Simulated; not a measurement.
## What other settings do to the phonons of Li5Y (built on the sites of a database entry of LaCu5)

Which inputs matter for the phonons of Li5Y (built on the sites of a database entry of LaCu5), and which break the run?

Program: an electronic-structure code. Level of theory: DFT r2SCAN, scalar-relativistic, plane waves, PAW. Results are calculated unless marked as measured.

The structure was built from a prototype and need not be the compound's stable phase.

## (1) Set-up

Symmetry: P6/mmm, No. 191, hexagonal system. Conventional cell: a = 5.847 Å, b = 5.847 Å, c = 4.515 Å, α = 90.00°, β = 90.00°, γ = 120.00°. Nearest to Y lie 18 Li at 3.38 to 3.69 Å. Nearest to Li lie 8 Li at 2.82 to 2.92 Å and 4 Y at 3.69 Å. Li has 9 Li at 2.82 to 3.38 Å and 3 Y at 3.38 Å nearest. Farther neighbours are not listed.

## (2) Zone-centre response

The cell comes from relaxations at this level that are not shown. The zone centre is the only wavevector solved here; it holds the modes that light can see, as far as symmetry allows. No field response is asked, since the mesh shows no gap.

File input.yaml:

```yaml
crystal:
  lattice:
    - [5.846637875, 0.0, 0.0]
    - [-2.9233189375, 5.0633369265, 0.0]
    - [0.0, 0.0, 4.5153555569]
  atoms:
    - { symbol: "Y", position: [0.0, 0.0, 0.0] }
    - { symbol: Li, position: [0.0, 0.5, 0.5] }
    - { symbol: Li, position: [0.3333333333, 0.6666666667, 0.0] }
    - { symbol: Li, position: [0.6666666667, 0.3333333333, 0.0] }
    - { symbol: Li, position: [0.5, 0.0, 0.5] }
    - { symbol: Li, position: [0.5, 0.5, 0.5] }
kpoints:
  mp_grid: { grid: [10, 10, 8] }
hamiltonian:
  xc: r2scan
scf:
  occupations: { method: methfessel_paxton, width: 0.2 }
output:
  eigenvalues: true
phonons:
  method: dfpt
```

Command:

```sh
$ dft run input.yaml --threads 8 --pin off --max-ram 14336MiB --backend cpu --events-out ev --progress --plain --runs-dir out
```

Numbers of over 12 decimals in the logs are rounded to 6 here.

The log of the run:

```text
Engine: dft, x86_64-unknown-linux-gnu
Pseudopotentials: kind: paw
Pseudopotential: Y, paw, valence charge 11, recommended cutoff 500 eV (meta_gga), Y.paw
Pseudopotential: Li, paw, valence charge 3, recommended cutoff 500 eV (meta_gga), Li.paw
Functional definition: r2SCAN
  parameter k0 = 0.174
  parameter k1 = 0.065
  parameter a1 = 4.9479
  exchange = r2scan_x(k0 = k0, k1 = k1, a1 = a1)
  correlation = r2scan_c
Crystal: 6 atoms, lattice volume = 133.670 Å³
Basis set: ecut = 500 eV, 3425 PW (Γ), exchange–correlation on 270×270×216 points (216 copies of the dense FFT grid, shifted against one another)
Bands: 19, of which v1, the nominal top of the filled ones, is band 13 counted from 1 (12 counted from 0)
Symmetry: 24 space group operations
k-points: 404 of 800 (irreducible under 1 space group operation, time reversal used)
Non-local potential: Y, projectors of the file, l = 0: 3, l = 1: 2, l = 2: 2, l = 3: 1
Non-local potential: Li, projectors of the file, l = 0: 3, l = 1: 2, l = 2: 1
PAW form: soft (Blöchl's): semilocal exchange-correlation on the pseudo side does not see the compensation charge
PAW frozen core: Y, regenerated for the run's functional (the file was generated under x = pbe(κ = 0.804, μ = 0.219515), c = pbe(β = 0.066725))
PAW one-centre angular grid: Y, 590 points (default); XC on 160 Gauss nodes
PAW one-centre angular grid: Li, 302 points (default); XC on 327 of its mesh's 2665 points in the sphere
Initial density: superposition of atomic densities (neutral atoms: chi_scale 0, normalization atom), corrected by the library's trained network
Initial wavefunctions: pseudopotential atomic-orbital guess
Functional: x = r2scan, c = r2scan; τ floored in thin density (d = 2e-4 eV/Å³)
SCF iter   1: F=—  HF=-4884.643790 eV  |F-HF|=—  |Δ(HF+E_count)|=         —  Δρ=4.00e-3  dr2=3.23e-2  dr2_τ=5.94e-3  ethr=1.77e-3  ⟨swp⟩=4.6  Hψ=34537  notcnv=0
preconditioner: auto → Kerker (q_TF=auto, 2.077 Å⁻¹)  [metal: Δε(μ)=0.030 eV  Ē_g=2.913 eV  σ=0.200 eV  W_gap=0.13  n_scr=20 (ndim 8)  ℏωp=9.1 eV  f_vac=0.000  D(μ)=4.16/eV (n_scr^D=26)]
SCF iter   2: F=—  HF=-4884.647415 eV  |F-HF|=—  |Δ(HF+E_count)|=   3.63e-3  S|Δr|=    0.00e0  Δρ=2.39e-3  dr2=1.31e-2  dr2_τ=2.78e-4  ethr=1.24e-4  ⟨swp⟩=3.0  Hψ=16729  notcnv=0
SCF iter   3: F=—  HF=-4884.646330 eV  |F-HF|=—  |Δ(HF+E_count)|=   1.09e-3  S|Δr|=    0.00e0  Δρ=6.24e-4  dr2=1.40e-3  dr2_τ=6.76e-5  ethr=5.02e-5  ⟨swp⟩=2.0  Hψ=10656  notcnv=0
SCF iter   4: F=—  HF=-4884.646214 eV  |F-HF|=—  |Δ(HF+E_count)|=   1.17e-4  S|Δr|=    0.00e0  Δρ=2.53e-4  dr2=1.80e-4  dr2_τ=7.00e-6  ethr=5.40e-6  ⟨swp⟩=1.9  Hψ=8555  notcnv=0
SCF iter   5: F=—  HF=-4884.646184 eV  |F-HF|=—  |Δ(HF+E_count)|=   2.98e-5  S|Δr|=    0.00e0  Δρ=1.24e-4  dr2=3.44e-5  dr2_τ=8.43e-7  ethr=6.94e-7  ⟨swp⟩=1.1  Hψ=7788  notcnv=0
SCF iter   6: F=—  HF=-4884.646183 eV  |F-HF|=—  |Δ(HF+E_count)|=   1.11e-6  S|Δr|=    0.00e0  Δρ=2.67e-5  dr2=1.98e-6  dr2_τ=2.87e-8  ethr=1.32e-7  ⟨swp⟩=1.2  Hψ=8073  notcnv=0
SCF iter   7: F=—  HF=-4884.646165 eV  |F-HF|=—  |Δ(HF+E_count)|=   1.72e-5  S|Δr|=    0.00e0  Δρ=4.14e-6  dr2=5.88e-8  dr2_τ=2.05e-9  ethr=7.62e-9  ⟨swp⟩=1.9  Hψ=9546  notcnv=0
SCF iter   8: F=—  HF=-4884.646165 eV  |F-HF|=—  |Δ(HF+E_count)|=   9.41e-9  S|Δr|=    0.00e0  Δρ=4.92e-7  dr2=1.22e-9  dr2_τ=1.41e-11  ethr=2.26e-10  ⟨swp⟩=2.0  Hψ=8471  notcnv=0
SCF iter   9: F=—  HF=-4884.646165 eV  |F-HF|=—  |Δ(HF+E_count)|=  1.96e-10  S|Δr|=    0.00e0  Δρ=1.02e-7  dr2=1.62e-11  dr2_τ=7.22e-13  ethr=4.67e-12  ⟨swp⟩=2.1  Hψ=9648  notcnv=0
SCF iter  10: F=-4884.646165 eV  HF=-4884.646165 eV  |F-HF|=0.00e0  |Δ(HF+E_count)|=  5.46e-12  S|Δr|=    0.00e0  Δρ=2.08e-8  dr2=7.59e-13  dr2_τ=5.72e-14  ethr=1.00e-12  ⟨swp⟩=5.1  Hψ=28303  notcnv=0
the search or the solves at the SCF's close seem to have found levels that the self-consistency loop had missed (the run counts 3). By its estimate they hold under 1e-12 electrons; where the run keeps them, the occupations were computed again with them
SCF 1 converged in 10 iterations: F = -4884.646165 eV  dr2 = 7.59e-13
  greatest PAW one-centre occupation: 0.999 electrons in one spin orbital (limit 2), on the Li atom at site 5 (counted from 0), in its partial waves of l = 0
DFPT response loops at Γ: preconditioner auto → Kerker (q_TF=auto, 2.077 Å⁻¹) (partly filled bands, converged f_vac=0.000); β = 1.00, the filter's whole step (`scf.mixing.beta` (0.50) is not read by the response loops under this deck's `scf.mixing.preconditioner`; to damp them name `kerker` or `kerker_dos`, under which they read `scf.mixing.beta`, and type it under 1.00, their step now; both keys bind the ground state too); Broyden in place of MSR1
SCF converged after 10 iterations
Stability not checked: this state was not tested for a lower state beside it, because cold or Methfessel-Paxton smearing, or corrected tetrahedra, fill the levels in a way that the test cannot read (fill_not_monotonic; see scf.lower_state_search)
Free energy (F): -4884.646165 eV
Harris-Foulkes:  -4884.646165 eV  (|F-HF|=0.00e0)
Internal energy: -4884.646384 eV  (E = F + TS)
E sigma→0 (E₀):  -4884.646220 eV
Entropy (-TS):   0.000218 eV (0.036 meV/atom)
Fermi energy:    3.122077 eV
--- Per-component energies (eV) ---
  E_band       = -646.049809
  E_kinetic    = 407.684721
  E_local      = -1419.372060  (includes V_loc(G=0)·N_el)
  E_nonlocal   = -116.976486
  E_hartree    = 441.448759
  E_xc         = -214.401738
  E_vxc        = -288.064809  (∫ρ·V_xc dr)
  E_paw        = -2950.542600  (= ΣΔE_a)
  E_vpaw       = -128.362606  (= ΣTr[D̂ρ^β])
  E_aug_tail   = -0.000502  (compensation charges beyond the density's cutoff)
  E_vtau       = 16.144421  (kinetic-family band-sum trace: ∫τ·v_τ [+ j·A + Jᵃ·Aᵃ] dr)
  E_ewald      = -1032.332524
  E_core_change = -0.153953  (= ΣΔE_core)
  E_smearing   = 0.000218  (= −TS)
  E_closure    = 0.000000  (closes the sum)
  Σ components = -4884.646165   (vs F -4884.646165, Δ=0.00e0)
--- Band table (eV; the first three rows and the last of 404) ---
  k-point 0: bands = [... 9 lower, -1.0953, 2.8224, 2.8224, 3.4292, 3.6026, 3.9062, 3.9062, 4.4037, ... 2 higher]
  k-point 1: bands = [... 9 lower, -0.9856, 2.8524, 2.8524, 3.1519, 3.6217, 3.7812, 3.7812, 4.3945, ... 2 higher]
  k-point 2: bands = [... 9 lower, -0.6649, 2.3614, 2.9282, 2.9282, 3.5494, 3.5494, 3.6698, 4.7756, ... 2 higher]
  k-point 403: bands = [... 9 lower, 1.4633, 1.5163, 1.9422, 2.0731, 3.2100, 3.8330, 3.8938, 4.1138, ... 2 higher]
--- Phonons (Γ-DFPT): 6 representative perturbations + reference, on 404 of 800 k-points (Σ response iterations 38) ---
  k mesh reduced under 1 symmetry operation, with k and −k counted as one. Each operation leaves every solved perturbation unchanged. A smaller set is not considered because the functional reads the kinetic-energy density
  ASR residual: 4.461e-4 → 0.000e0 eV/Å²; symmetrization residual: 1.614e-6 eV/Å²
  ASR residual per site (eV/Å²): 3.32e-5 4.13e-4 4.39e-4 4.39e-4 4.46e-4 4.13e-4
  Γ frequencies (cm⁻¹): 0.00 0.00 0.00 31.16 89.86 142.13 142.13 223.03 223.03 268.77 268.77 293.34 293.34 313.19 313.19 341.40 408.29 420.42
  non-analytic LO–TO correction: not included (Born effective charges unavailable; polar crystals: no LO–TO splitting at Γ)
```

It took 7.8 min on 8 threads of AMD EPYC 7R43, shared host; peak memory 7.4 GiB.

The column dr2 measures how far the density is from self-consistency, as an energy; F and HF (Harris–Foulkes) agree once it is small.

This step gave:

```
volume per atom                                         : 22.28 Å³
gap on the k-mesh                                       : 0 eV
sum-rule residual before enforcement                    : 4.46e-4 eV/Å²
point group                                             : 6/mmm
highest optical mode at the zone centre (no LO-TO term) : 420.4 cm⁻¹
lowest optical zone-centre mode                         : 31.16 cm⁻¹
```

Patterns of degenerate modes are one choice out of their space. Modes at Γ, with each element's share of the kinetic energy:

```csv
mode,frequency (cm⁻¹),symmetry,Y %,Li %
1,0.0,acoustic,72,28
2,0.0,acoustic,72,28
3,0.0,acoustic,72,28
4,31.2,B1u,0,100
5,89.9,A2u,28,72
6,142.1,E1u,22,78
7,142.1,E1u,22,78
8,223.0,E1u,4,96
9,223.0,E1u,4,96
10,268.8,E2g,0,100
11,268.8,E2g,0,100
12,293.3,E2u,0,100
13,293.3,E2u,0,100
14,313.2,E1u,2,98
15,313.2,E1u,2,98
16,341.4,B1g,0,100
17,408.3,B2u,0,100
18,420.4,A2u,0,100
```

Displacements in mode 4 (31.2 cm⁻¹), the largest set to 1:
```
Y1   0.00  0.00  0.00
Li2 -0.50  0.87  0.00
Li3  0.00  0.00  0.00
Li4  0.00  0.00  0.00
Li5  1.00  0.00  0.00
Li6 -0.50 -0.87  0.00
```

Displacements in mode 9 (223.0 cm⁻¹), the largest set to 1:
```
Y1   0.00 -0.10  0.00
Li2  0.56 -0.57  0.00
Li3 -0.02  1.00  0.00
Li4 -0.02  1.00  0.00
Li5  0.02  0.42  0.00
Li6 -0.56 -0.54  0.00
```

Before it was imposed, the acoustic sum rule was missed by 4.5e-4 eV/Å². Small misses are needed for a sound result but don't prove that mesh and cutoff are converged. The lowest optical mode is real, 31.2 cm⁻¹.

## (3) Test: the unrelaxed cell

The change under test: the unrelaxed cell. Away from rest the second derivatives are not those of a minimum. Against the base run the input also has a 2×2×2 q mesh and a cap on SCF iterations.

File input.yaml:

```yaml
crystal:
  lattice:
    - [4.91326, 0.0, 0.0]
    - [-2.45663, 4.25501, 0.0]
    - [0.0, 0.0, 3.90264]
  atoms:
    - { symbol: "Y", position: [0.0, 0.0, 0.0] }
    - { symbol: Li, position: [0.0, 0.5, 0.5] }
    - { symbol: Li, position: [0.33333333, 0.66666667, 0.0] }
    - { symbol: Li, position: [0.66666667, 0.33333333, 0.0] }
    - { symbol: Li, position: [0.5, 0.0, 0.5] }
    - { symbol: Li, position: [0.5, 0.5, 0.5] }
kpoints:
  mp_grid: { grid: [10, 10, 8] }
hamiltonian:
  xc: r2scan
scf:
  occupations: { method: methfessel_paxton, width: 0.2 }
  max_iter: 50
output:
  eigenvalues: true
phonons:
  method: dfpt
  qmesh: [2, 2, 2]
  temperatures: { t_max: 1000, t_step: 50 }
  qpath:
    path:
      - [[0.0, 0.0, 0.0], [0.5, 0.0, 0.0], [0.33333333, 0.33333333, 0.0], [0.0, 0.0, 0.0], [0.0, 0.0, 0.5], [0.5, 0.0, 0.5], [0.33333333, 0.33333333, 0.5], [0.0, 0.0, 0.5]]
      - [[0.5, 0.0, 0.5], [0.5, 0.0, 0.0]]
      - [[0.33333333, 0.33333333, 0.5], [0.33333333, 0.33333333, 0.0]]
    npoints: 10
```

The log of the run:

```text
Warning: phonons: the dynamical matrix that this run interpolates holds no multipole term above the dipole-dipole one, and a site of this crystal is no centre of inversion, so its interpolated transverse optical and acoustic branches and sound speeds can stay off near Gamma, and the density of states and the thermodynamics with them. What a run solves at a wave vector of phonons.qpoints, Gamma apart, where the deck admits one, is free of this, and under fd what a larger phonons.supercell samples
Engine: dft, x86_64-unknown-linux-gnu
Pseudopotentials: kind: paw
Pseudopotential: Y, paw, valence charge 11, recommended cutoff 500 eV (meta_gga), Y.paw
Pseudopotential: Li, paw, valence charge 3, recommended cutoff 500 eV (meta_gga), Li.paw
Functional definition: r2SCAN
  parameter k0 = 0.174
  parameter k1 = 0.065
  parameter a1 = 4.9479
  exchange = r2scan_x(k0 = k0, k1 = k1, a1 = a1)
  correlation = r2scan_c
Crystal: 6 atoms, lattice volume = 81.588 Å³
Basis set: ecut = 500 eV, 2061 PW (Γ), exchange–correlation on 216×216×180 points (216 copies of the dense FFT grid, shifted against one another)
Bands: 19, of which v1, the nominal top of the filled ones, is band 13 counted from 1 (12 counted from 0)
Symmetry: 24 space group operations
k-points: 404 of 800 (irreducible under 1 space group operation, time reversal used)
Non-local potential: Y, projectors of the file, l = 0: 3, l = 1: 2, l = 2: 2, l = 3: 1
Non-local potential: Li, projectors of the file, l = 0: 3, l = 1: 2, l = 2: 1
PAW form: soft (Blöchl's): semilocal exchange-correlation on the pseudo side does not see the compensation charge
PAW frozen core: Y, regenerated for the run's functional (the file was generated under x = pbe(κ = 0.804, μ = 0.219515), c = pbe(β = 0.066725))
PAW one-centre angular grid: Y, 590 points (default); XC on 160 Gauss nodes
PAW one-centre angular grid: Li, 302 points (default); XC on 327 of its mesh's 2665 points in the sphere
Initial density: superposition of atomic densities (neutral atoms: chi_scale 0, normalization atom), corrected by the library's trained network
Initial wavefunctions: pseudopotential atomic-orbital guess
Functional: x = r2scan, c = r2scan; τ floored in thin density (d = 2e-4 eV/Å³)
SCF iter   1: F=—  HF=-4881.876776 eV  |F-HF|=—  |Δ(HF+E_count)|=         —  Δρ=4.81e-3  dr2=1.81e-2  dr2_τ=2.07e-2  ethr=1.77e-3  ⟨swp⟩=5.1  Hψ=32894  notcnv=0
preconditioner: auto → Kerker (q_TF=auto, 2.255 Å⁻¹)  [metal: Δε(μ)=0.002 eV  Ē_g=3.722 eV  σ=0.200 eV  W_gap=0.01  n_scr=20 (ndim 8)  ℏωp=11.6 eV  f_vac=0.000  D(μ)=4.16/eV (n_scr^D=44)]
SCF iter   2: F=—  HF=-4881.965949 eV  |F-HF|=—  |Δ(HF+E_count)|=   8.92e-2  S|Δr|=    0.00e0  Δρ=3.35e-3  dr2=1.11e-2  dr2_τ=2.32e-4  ethr=6.95e-5  ⟨swp⟩=2.0  Hψ=18428  notcnv=0  defer=152
SCF iter   3: F=—  HF=-4881.967905 eV  |F-HF|=—  |Δ(HF+E_count)|=   1.96e-3  S|Δr|=    0.00e0  Δρ=6.87e-4  dr2=6.51e-4  dr2_τ=1.98e-4  ethr=4.26e-5  ⟨swp⟩=2.0  Hψ=10437  notcnv=0  defer=152
SCF iter   4: F=—  HF=-4881.968078 eV  |F-HF|=—  |Δ(HF+E_count)|=   1.74e-4  S|Δr|=    0.00e0  Δρ=3.40e-4  dr2=1.20e-4  dr2_τ=1.15e-6  ethr=2.51e-6  ⟨swp⟩=2.1  Hψ=9627  notcnv=0  defer=152
SCF iter   5: F=—  HF=-4881.968086 eV  |F-HF|=—  |Δ(HF+E_count)|=   7.83e-6  S|Δr|=    0.00e0  Δρ=6.61e-5  dr2=7.57e-6  dr2_τ=2.24e-7  ethr=4.61e-7  ⟨swp⟩=2.9  Hψ=11068  notcnv=0  defer=152
SCF iter   6: F=—  HF=-4881.968085 eV  |F-HF|=—  |Δ(HF+E_count)|=   1.24e-6  S|Δr|=    0.00e0  Δρ=2.49e-5  dr2=1.26e-6  dr2_τ=1.48e-8  ethr=2.91e-8  ⟨swp⟩=1.1  Hψ=7546  notcnv=0  defer=152
SCF iter   7: F=—  HF=-4881.968085 eV  |F-HF|=—  |Δ(HF+E_count)|=   1.40e-7  S|Δr|=    0.00e0  Δρ=8.84e-6  dr2=1.57e-7  dr2_τ=1.72e-9  ethr=4.86e-9  ⟨swp⟩=1.9  Hψ=8252  notcnv=0  defer=152
SCF iter   8: F=—  HF=-4881.968085 eV  |F-HF|=—  |Δ(HF+E_count)|=   3.13e-9  S|Δr|=    0.00e0  Δρ=1.55e-6  dr2=4.80e-9  dr2_τ=7.97e-11  ethr=6.02e-10  ⟨swp⟩=2.0  Hψ=8962  notcnv=0  defer=152
SCF iter   9: F=—  HF=-4881.968085 eV  |F-HF|=—  |Δ(HF+E_count)|=  1.20e-10  S|Δr|=    0.00e0  Δρ=1.45e-7  dr2=1.72e-11  dr2_τ=8.80e-13  ethr=1.85e-11  ⟨swp⟩=2.0  Hψ=9087  notcnv=0  defer=152
SCF iter  10: F=-4881.968085 eV  HF=-4881.968085 eV  |F-HF|=1.82e-12  |Δ(HF+E_count)|=  1.82e-12  S|Δr|=    0.00e0  Δρ=2.51e-8  dr2=5.75e-13  dr2_τ=3.54e-14  ethr=1.00e-12  ⟨swp⟩=6.5  Hψ=29793  notcnv=0
SCF 1 converged in 10 iterations: F = -4881.968085 eV  dr2 = 5.75e-13
[...]
k-points: 70 of 800
[...]
SCF 2 converged in 3 iterations: F = -4881.968085 eV  dr2 = 8.17e-12
phonons: the bands overlap, so this run is a metal and interpolates without the dipole-dipole term. If the crystal is really an insulator or semiconductor, its LO-TO splitting is missing
DFPT response loops at Γ: preconditioner auto → Kerker (q_TF=auto, 2.255 Å⁻¹) (partly filled bands, converged f_vac=0.000); β = 1.00, the filter's whole step (`scf.mixing.beta` (0.50) is not read by the response loops under this deck's `scf.mixing.preconditioner`; to damp them name `kerker` or `kerker_dos`, under which they read `scf.mixing.beta`, and type it under 1.00, their step now; both keys bind the ground state too); Broyden in place of MSR1
NSCF: frozen V_eff on 70 k-points
NSCF: frozen V_eff on 520 k-points
DFPT response loops at q = (0, 0, -0.5) (fractional): mixed as the last ones told, above
NSCF: frozen V_eff on 520 k-points
DFPT response loops at q = (0, -0.5, 0) (fractional): mixed as the last ones told, above
```

Wall time 5.9 min (8 threads); peak memory 4.4 GiB.

The run was cut off at the time limit after its SCF cycle had converged; no result of it is taken.

The fault put into the input: phonons at the unrelaxed input cell.

(Continued in part 2 of 2.)

[Logs are printed without paths, hosts, clocks, repeated set-up lines and the standing remarks that a program may print on its own settings, such as how far it seeks lower states.]

[Hosts, paths, dates, database ids (printed as entryN), source tags and the programs' standing remarks are cut or masked in the printed files.]
